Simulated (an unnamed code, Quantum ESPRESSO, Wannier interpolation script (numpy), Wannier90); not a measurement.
# 1T TaSSe monolayer in the unnamed code and in Quantum ESPRESSO with Wannier90, part 2 of 3

Aim: run one cell of 1T TaSSe monolayer through two programs and see how far the Hall conductivities agree.

unnamed code, and Quantum ESPRESSO with Wannier90; PBE, plane waves, spinors with spin–orbit coupling; Wannier interpolation.

So far. Step 5 (Topological invariants): With an odd number of electrons, Kramers partners tie the last filled band to the next, so the system conducts and no index is defined. Step 6 (Wannier functions): The run wrote the overlaps, projections and energies for the next step.

**7. Berry-phase sums**

Level of this step: Wannier interpolation of PBE plane-wave DFT on spinors with spin-orbit coupling, PAW potentials; rigid bands, intrinsic parts (Wannier interpolation script (numpy)).

The spin Berry curvature peaks sharply where spin–orbit coupling splits states near the Fermi energy, so the sum is repeated on finer meshes, and a temperature smooths the occupation step.

A script picks the subspace from the projections, lowers the spread by a short descent, and takes spin and orbital operators from the orthonormalised projections. Pairs of states closer than 0.02 eV are damped in the spin and orbital sums (the key broadening serves the optics alone). Meshes are rounded to multiples of the Wannier mesh, and the results are averaged over the point group, which imposes its zeros and equalities. The tops of the windows are set anew from the energies on the Wannier mesh. The cell holds 16.2 Å along the normal, vacuum included. Logs give S/cm of that cell; tables and results give the sheet's conductance, and components with a current or field along the normal have no meaning.

The input, berry.in:

```
seed = w
model = projections
fermi_energy = 1.13250
temperature = 100
threads = 4
electrons = 17
meshes = 55 55 1  115 115 1  175 175 1
reduce_mesh = true
outer_window = -13.65 12.10
frozen_window = -13.65 4.13
subspace_iterations = 15
spread_steps = 150
start = atomic
broadening = 0.1
plane = -0.5 -0.5 -0.0  1 0 0  0 1 0
plane_points = 61
node_window = 0.2
node_mesh = 14
bands_file = bands.tsv
path = 0 0 0  0.5 -0 -0  0.33333333 0.33333333 -0  0 0 0
check_window = 1.5
```

Launch:

```bash
$ python berry.py berry.in
```

The log of the run:

```text
Wannier interpolation of Berry-phase quantities

 bands 68, functions 28, k-points 25 (5 5 1), neighbours 8
 states in the outer window: 44 to 49; frozen: 22 to 22
 subspace: Omega_I = 39.7565 A^2 after 15 iterations; least singular value of the projections 3.46e-01; spread descent 150 steps; share on the trial orbitals 0.9854
 total spread 46.5243 A^2
   n      centre (A)                     spread (A^2)
   1   -0.0002    0.0047    7.9515     3.0178
   2   -0.0002    0.0048    7.9513     3.0096
   3    0.0001   -0.0912    8.1961     2.2361
   4    0.0002   -0.0912    8.1960     2.2358
   5    0.0006   -0.0055    8.1338     1.6889
   6    0.0007   -0.0056    8.1339     1.6896
[...]
sums are averaged over 12 operations of the point group (6 with time reversal)
 Fermi level of the model for 17 electrons at 100 K: 1.1235 eV (-9 meV from the typed one)

 bands on the path within 1.5 eV of the Fermi level: miss against the run's own, r.m.s. 22.0 meV, largest 86 meV (405 levels)
 model ready after 3 s

 anomalous Hall conductivity at the Fermi level (S/cm)
   mesh            T = 0: yz          zx          xy    |  T: yz          zx          xy       seconds   points summed
   55   55    1          0.0         0.0         0.0  |         0.0         0.0         0.0       0.9      3025
  115  115    1          0.0         0.0         0.0  |         0.0         0.0         0.0       0.5      1400
  175  175    1          0.0         0.0         0.0  |         0.0         0.0         0.0       1.0      3000
 mesh 55 55 1: spin Hall z:xy x:yz y:zx     -12.4      -4.0     -15.3; orbital      -7.7      96.1     -48.6; Nernst   0.000   0.000   0.000
 mesh 115 115 1: spin Hall z:xy x:yz y:zx     -33.7      -4.2     -15.2; orbital      -6.4      95.9     -44.5; Nernst   0.000   0.000   0.000
 mesh 175 175 1: spin Hall z:xy x:yz y:zx     -34.2      -4.3     -15.2; orbital      -6.4      95.9     -43.9; Nernst   0.000   0.000   0.000
 largest part removed by the averaging on the shifted mesh 55 55 1 (noise of model and mesh): ahc 2, shc 72, ohc 9

 at the Fermi level, T = 100 K: states below 17.000, density of states 1.598 /eV a cell
[...]
plasma energies xx yy zz (eV):    3.201    3.201    0.000
[...]
spin Hall conductivity ((hbar/e) S/cm); rows current, columns field
   x       161.3        0.0        0.0
             0.0     -161.3       -4.3
             0.0       15.2        0.0
   y         0.0     -161.3        4.3
          -161.3        0.0        0.0
           -15.2        0.0        0.0
   z         0.0      -34.2        0.0
            34.2        0.0        0.0
             0.0        0.0        0.0
 orbital (atom-centred) Hall conductivity ((hbar/e) S/cm); rows current, columns field
   x      -176.0        0.0        0.0
             0.0      176.0       95.9
             0.0       43.9        0.0
   y         0.0      176.0      -95.9
           176.0        0.0        0.0
           -43.9        0.0        0.0
   z         0.0       -6.4        0.0
             6.4        0.0        0.0
             0.0        0.0        0.0
 Berry curvature dipole D_ab:   0.0000   0.0052   0.0000  -0.0052   0.0000   0.0000   0.0000   0.0000   0.0000

[...]
curvature map on 61 x 61 points: largest |Omega| x y z (A^2)        1.9        1.8       24.3

 touching points of neighbouring bands within 0.2 eV: 2 found (0 s; the search isn't exhaustive)
    k (fractional)              lower band  E-EF (eV)  Chern number
   0.0000   0.0000   0.0000       19       0.151 line or unresolved
   0.0000   0.0000   0.0000       17       0.015 line or unresolved

 done after 7 s
```

It took 7.3 s on 4 threads of AMD EPYC 9R14 (Zen 4), shared host; peak memory 0.13 GiB.

The model follows the run's bands within 1.5 eV of the Fermi energy to 22 meV r.m.s. and 86 meV at worst, inside the 50 and 400 meV that were set as limits.

On the meshes from coarse to fine the spin Hall component z:xy at 100 K reads -0.052, -0.141 and -0.143 (hbar/e) e²/h. The last step changes it by about 1 %.

T = 100 K, mesh [175, 175, 1]. The spin Hall conductivity, z:xy by shift of the Fermi energy, zero at the neutral filling:

shift of the Fermi energy (eV), spin Hall conductivity, z:xy ((hbar/e) e²/h) and a bar from the least value:
```
    -1.50       0.36 ########################
    -1.40       0.40 #########################
    -1.35       0.41 #########################
    -1.25       0.39 #########################
    -1.20       0.38 #########################
    -1.10       0.38 #########################
    -1.00       0.44 ##########################
    -0.95       0.60 ############################
    -0.85       0.71 #############################
    -0.75       0.75 ##############################
    -0.70       0.74 ##############################
    -0.60       0.70 #############################
    -0.55       0.67 #############################
    -0.45       0.57 ############################
    -0.35       0.35 ########################
    -0.30       0.30 ########################
    -0.20       0.28 #######################
    -0.10       0.11 #####################
    -0.05      -0.01 ###################
     0.00      -0.14 #################
     0.05      -0.40 ##############
     0.10      -0.56 ###########
     0.20      -0.23 ################
     0.30      -0.05 ###################
     0.35      -0.02 ###################
     0.45      -0.03 ###################
     0.55      -0.13 #################
     0.60      -0.18 #################
     0.70      -0.20 ################
     0.75      -0.28 ###############
     0.85      -0.58 ###########
     0.95      -1.00 #####
     1.00      -1.21 ##
     1.10      -1.34 
     1.20      -1.28 #
     1.25      -1.27 #
     1.35      -0.44 #############
     1.40      -0.32 ###############
     1.50      -0.71 #########
```

**8. Self-consistent run, Quantum ESPRESSO**

The second program starts from the same cell.

The input, scf.in:

```
&control
  calculation = 'scf', prefix = 'w', outdir = './tmp', pseudo_dir = './pseudo'
/
&system
  ibrav = 0, nat = 3, ntyp = 3
  ecutwfc = 73
  occupations = 'smearing', smearing = 'fd', degauss = 0.003675
  nbnd = 49
  noncolin = .true., lspinorb = .true.
/
&electrons
  conv_thr = 1e-09, mixing_beta = 0.4, mixing_mode = 'plain', electron_maxstep = 100
/
CELL_PARAMETERS angstrom
 3.44222561 -0.00000000 -0.00000000
 -1.72111281 2.98105483 -0.00000000
 -0.00000000 -0.00000000 16.25000000
ATOMIC_SPECIES
 Ta 1.0 Ta.upf
 S 1.0 S.upf
 Se 1.0 Se.upf
ATOMIC_POSITIONS crystal
 Ta -0.00000000 0.00000000 0.50439948
 S 0.33333333 0.66666667 0.59572142
 Se 0.66666667 0.33333333 0.39987909
K_POINTS automatic
 7 7 1 0 0 0
```

Launch:

```bash
$ OMP_NUM_THREADS=1 mpirun -n 4 pw.x -nk 4 -in scf.in > scf.out
```

The log of the run:

```text
[excerpt: banner, timings and solver notes left out]
Program PWSCF v.7.5 starts
     bravais-lattice index     =            0
     lattice parameter (alat)  =       6.5049  a.u.
     unit-cell volume          =    1125.2765 (a.u.)^3
     number of atoms/cell      =            3
     number of atomic types    =            3
     number of electrons       =        35.00
     number of Kohn-Sham states=           49
[...]
Called by electrons:
     Called by c_bands:
     Called by *egterg:
     Called by h_psi:
     General routines
     Parallel routines
=------------------------------------------------------------------------------=
   JOB DONE.
=------------------------------------------------------------------------------=
=------------------------------------------------------------------------------=
   JOB DONE.
=------------------------------------------------------------------------------=
[key lines of the parts left out:]
!    total energy              =    -395.16342934 Ry
the Fermi energy is     1.1954 ev
convergence has been achieved in  11 iterations
```

Read from the output:

```yaml
fermi_energy: 1.195 eV
```

The run, held to time reversal, converged; its Fermi energy lies at 1.20 eV on this program's zero.

**9. Non-self-consistent run**

This interface needs every point of a uniform mesh, without symmetry, and many empty states for the outer window.

The input, nscf.in:

```
&control
  calculation = 'nscf', prefix = 'w', outdir = './tmp', pseudo_dir = './pseudo', verbosity = 'low'
/
&system
  ibrav = 0, nat = 3, ntyp = 3
  ecutwfc = 73
  occupations = 'smearing', smearing = 'fd', degauss = 0.003675
  nbnd = 112
  noncolin = .true., lspinorb = .true.
  nosym = .true., noinv = .true.
/
&electrons
  conv_thr = 1e-09, mixing_beta = 0.4, mixing_mode = 'plain', electron_maxstep = 100, diago_full_acc = .true.
/
CELL_PARAMETERS angstrom
 3.44222561 -0.00000000 -0.00000000
 -1.72111281 2.98105483 -0.00000000
 -0.00000000 -0.00000000 16.25000000
ATOMIC_SPECIES
 Ta 1.0 Ta.upf
 S 1.0 S.upf
 Se 1.0 Se.upf
ATOMIC_POSITIONS crystal
 Ta -0.00000000 0.00000000 0.50439948
 S 0.33333333 0.66666667 0.59572142
 Se 0.66666667 0.33333333 0.39987909
K_POINTS crystal
25
 0.0000000000 0.0000000000 0.0000000000 0.04000000
 0.0000000000 0.2000000000 0.0000000000 0.04000000
 0.0000000000 0.4000000000 0.0000000000 0.04000000
 ... (the rest of the uniform mesh)
```

Launch:

```bash
$ OMP_NUM_THREADS=1 mpirun -n 4 pw.x -nk 4 -in nscf.in > nscf.out
```

The log of the run:

```text
[excerpt: banner, timings and solver notes left out]
[banner, memory and clock lines left out]
     bravais-lattice index     =            0
     lattice parameter (alat)  =       6.5049  a.u.
     unit-cell volume          =    1125.2765 (a.u.)^3
     number of atoms/cell      =            3
     number of atomic types    =            3
     number of electrons       =        35.00
     number of Kohn-Sham states=          112
     kinetic-energy cutoff     =      73.0000  Ry
     charge density cutoff     =     292.0000  Ry
[...]
14.6021  14.6155  14.6870  14.6988  15.0475  15.0571  15.4632  15.5002
    15.8969  15.9055  15.9794  16.0146  16.2131  16.2345  16.7690  16.7870
    17.7326  17.7459  18.0560  18.0627  18.2912  18.3613  18.9901  18.9974
    19.4568  19.4651  19.8667  19.8775  20.2486  20.2993  20.3814  20.3993
    20.8483  20.8693  21.2454  21.2818  22.3518  22.3815  22.4978  22.5439
     the Fermi energy is     1.1974 ev
     (compare with:     1.1954 eV, computed in scf)
     XML data file, pseudopotentials, collected wavefunctions
```

**10. The interface to Wannier90**

Overlaps between neighbouring points give spreads and the position operator; the spin matrices serve the spin current.

The input, pw2wan.in:

```
&inputpp
  outdir = './tmp', prefix = 'w', seedname = 'w'
  write_mmn = .true., write_amn = .true., write_spn = .true., spn_formatted = .true.
/
```

Launch:

```bash
$ OMP_NUM_THREADS=1 mpirun -n 4 pw2wannier90.x -in pw2wan.in > pw2wannier90.out
```

The log of the run:

```text
[excerpt: banner, timings and solver notes left out]
[banner, memory and clock lines left out]
     Reading nscf_save data
     ./tmp/w.save/
     IMPORTANT: XC functional enforced from input :
     Exchange-correlation= PBE
                           (   1   4   3   4   0   0   0)
     Any further DFT definition will be discarded
     Please, verify this is what you really want
     Reading collected, re-writing distributed wavefunctions
      Spin CASE ( non-collinear )
  Wannier mode is: standalone
  -----------------
  *** Reading nnkp
  -----------------
[...]
-0.000000    0.000000    2.381163  2  1  1    1.000000
[... cut ...]
  *** Compute  A projections
  Number of local k points =       25
  AMN calculated
  ---------------
  *** Compute  M
  ---------------
  Number of local k points =       25
  MMN calculated
  ------------------
  *** Compute  Spin
  ------------------
  Number of local k points =       25
  SPIN calculated
  *** Orbital terms are not computed
  *** SHC terms are not computed
  ----------------
  *** Write bands
  ----------------
  *** Plot info is not printed
  *** Parity info is not printed
  ------------
  *** Stop pp
  ------------
     Internal routines:
     Internal routines:
```

**11. Wannier90**

The subspace is chosen for smoothness across the zone with the frozen states kept; with no localisation steps the functions are the projections of the trial orbitals on that subspace.

The input, w.win:

```
num_wann = 28
num_bands = 94
exclude_bands = 1-18
dis_win_max = 21.75
dis_froz_max = 4.2
dis_num_iter = 40
dis_conv_tol = 1e-7
dis_mix_ratio = 0.8
num_iter = 0
conv_tol = 1e-6
conv_window = 4
num_print_cycles = 50
guiding_centres = true
spinors = true
spn_formatted = true
write_u_matrices = true
begin projections
f=-0.000000,0.000000,0.504399:s;d
f=0.333333,0.666667,0.595721:s;p
f=0.666667,0.333333,0.399879:s;p
end projections
begin unit_cell_cart
ang
 3.44222561 -0.00000000 -0.00000000
 -1.72111281 2.98105483 -0.00000000
 -0.00000000 -0.00000000 16.25000000
end unit_cell_cart
begin atoms_frac
Ta -0.00000000 0.00000000 0.50439948
S 0.33333333 0.66666667 0.59572142
Se 0.66666667 0.33333333 0.39987909
end atoms_frac
mp_grid = 5 5 1
begin kpoints
 0.0000000000 0.0000000000 0.0000000000
 0.0000000000 0.2000000000 0.0000000000
 0.0000000000 0.4000000000 0.0000000000
 ... (the rest of the uniform mesh)
end kpoints
```

Launch:

```bash
$ OMP_NUM_THREADS=1 mpirun -n 4 wannier90.x w > wannier90.out
```

The log of the run:

```text
[excerpt: banners, tables of k-points and intermediate centres left out]
                                    SYSTEM
                                    ------
                              Lattice Vectors (Ang)
                    a_1     3.442226  -0.000000  -0.000000
                    a_2    -1.721113   2.981055  -0.000000
                    a_3    -0.000000  -0.000000  16.250000
                   Unit Cell Volume:     166.74878  (Ang^3)
                        Reciprocal-Space Vectors (Ang^-1)
                    b_1     1.825326   1.053853   0.000000
[...]
 All done: wannier90 exiting
```

Wannier90's subspace iteration was stopped at its cap, which is common practice; the check of the interpolation is the first test of the model.

Numbers from this step:

- gauge-invariant spread: 32.70 Å²
- diagonal spread: 0.06689 Å²
- off-diagonal spread: 12.76 Å²
- total spread: 45.52 Å²

Interpolated by postw90 (geninterp) along a path through the zone, the model misses the run's bands near the Fermi energy by 14 meV r.m.s. (54 meV at most).

(Part 2 of 3 ends here.)

[Logs and program files are shortened in this print: banners, set-up blocks, solver, clock and traceback lines can be left out without a mark of their own.]

[Logs are printed without paths, hosts, clocks, repeated set-up lines and the standing remarks that a program may print on its own settings, such as how far it seeks lower states.]

[Hosts, paths, dates, database ids (printed as entryN), source tags and the programs' standing remarks are cut or masked in the printed files.]

[Where a cell is said to come from a database of computed structures, the database is the Materials Project.]

[Lattice constants of own cells that a recipe calls measured were typed without a cited source.]
